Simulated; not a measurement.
## InP monolayer: optical mode 2 E against strain, fitted and tested on a withheld row

System: InP monolayer, 1 In and 1 P in the cell. From the study “InP monolayer: modes against biaxial strain in the plane of the sheet”.

Method: DFT PBE, scalar-relativistic, plane waves, PAW; PAW set soft_1. Settings shared by all rows: cutoff 420 eV, 9×9×1 k-mesh. At strain (%) 5 the gap on the mesh is under 0.05 eV, where mesh and smearing no longer suit, so this member is left out. These are harmonic frequencies at zero temperature: anharmonic shifts, linewidths and thermal expansion are left out. The starting cell was built on a prototype and not taken from a measurement. Only the zone centre was solved, so an instability at another wavevector cannot show here. In a sheet the LO-TO splitting vanishes at the zone centre, so no such term is missing here.

Optical modes are counted from below at rest and tracked from member to member by their patterns, and modes that stay within 0.3 cm⁻¹ of each other stand once; labels, where given, are those at rest; members with a gap under 0.05 eV are left out; the cell is clamped and the atoms are relaxed.

Results; the value marked ? is withheld:

```
strain (%)  optical mode 2 E (cm⁻¹)
        -3                   358.62
        -2                   351.42
        -1                        ?
         0                   333.47
         1                   322.91
         2                   311.41
         3                   299.32
         4                   286.70
```

Choose a law, fit it, and give the withheld optical mode 2 E (strain = -1 %).

**Law.** A mode that keeps its pattern shifts smoothly with strain, linearly at first; a cubic holds the slope and its change. In symbols, ω = c0 + c1 x + c2 x² + c3 x³, x in %, with optical mode 2 E in cm⁻¹.

**Fit.** Least squares on 7 rows gives c0 = 333.449, c1 = -10.1064, c2 = -0.49801 and c3 = 0.02548.

```
strain (%)  computed      fit  computed − fit
        -3    358.62  358.598           0.022
        -2    351.42  351.466          -0.046
         0    333.47  333.449           0.021
         1    322.91  322.870           0.040
         2    311.41  311.448          -0.038
         3    299.32  299.336          -0.016
         4    286.70  286.686           0.014
```

At zero strain the mode shifts by -10.1 cm⁻¹, or -3.03 %, for each percent of strain.

**Prediction.** At strain = -1 % the law predicts 343.032 cm⁻¹. The computed value is 343.03 cm⁻¹, within one unit of its last digit of the prediction. The row lies between fitted rows, so this is an interpolation. The miss is of the size of the rounding of the printed values.

Wall times in the study that this comes from, which may hold more runs than are used here (PBE, InP, 2 atoms, k-mesh 9×9×1, cutoff 420 eV), all on 4 threads of Arm Neoverse V2, shared host:

| run | runs | wall time |
| --- | --- | --- |
| cell relaxation | 2 | 8.9 to 9 s each |
| DFPT phonons | 8 | 14 to 18 s each |
| relaxation of atoms | 7 | 6.4 to 7.6 s each |

[Logs are printed without paths, hosts, clocks, repeated set-up lines and the standing remarks that a program may print on its own settings, such as how far it seeks lower states.]

[Hosts, paths, dates, database ids (printed as entryN), source tags and the programs' standing remarks are cut or masked in the printed files.]
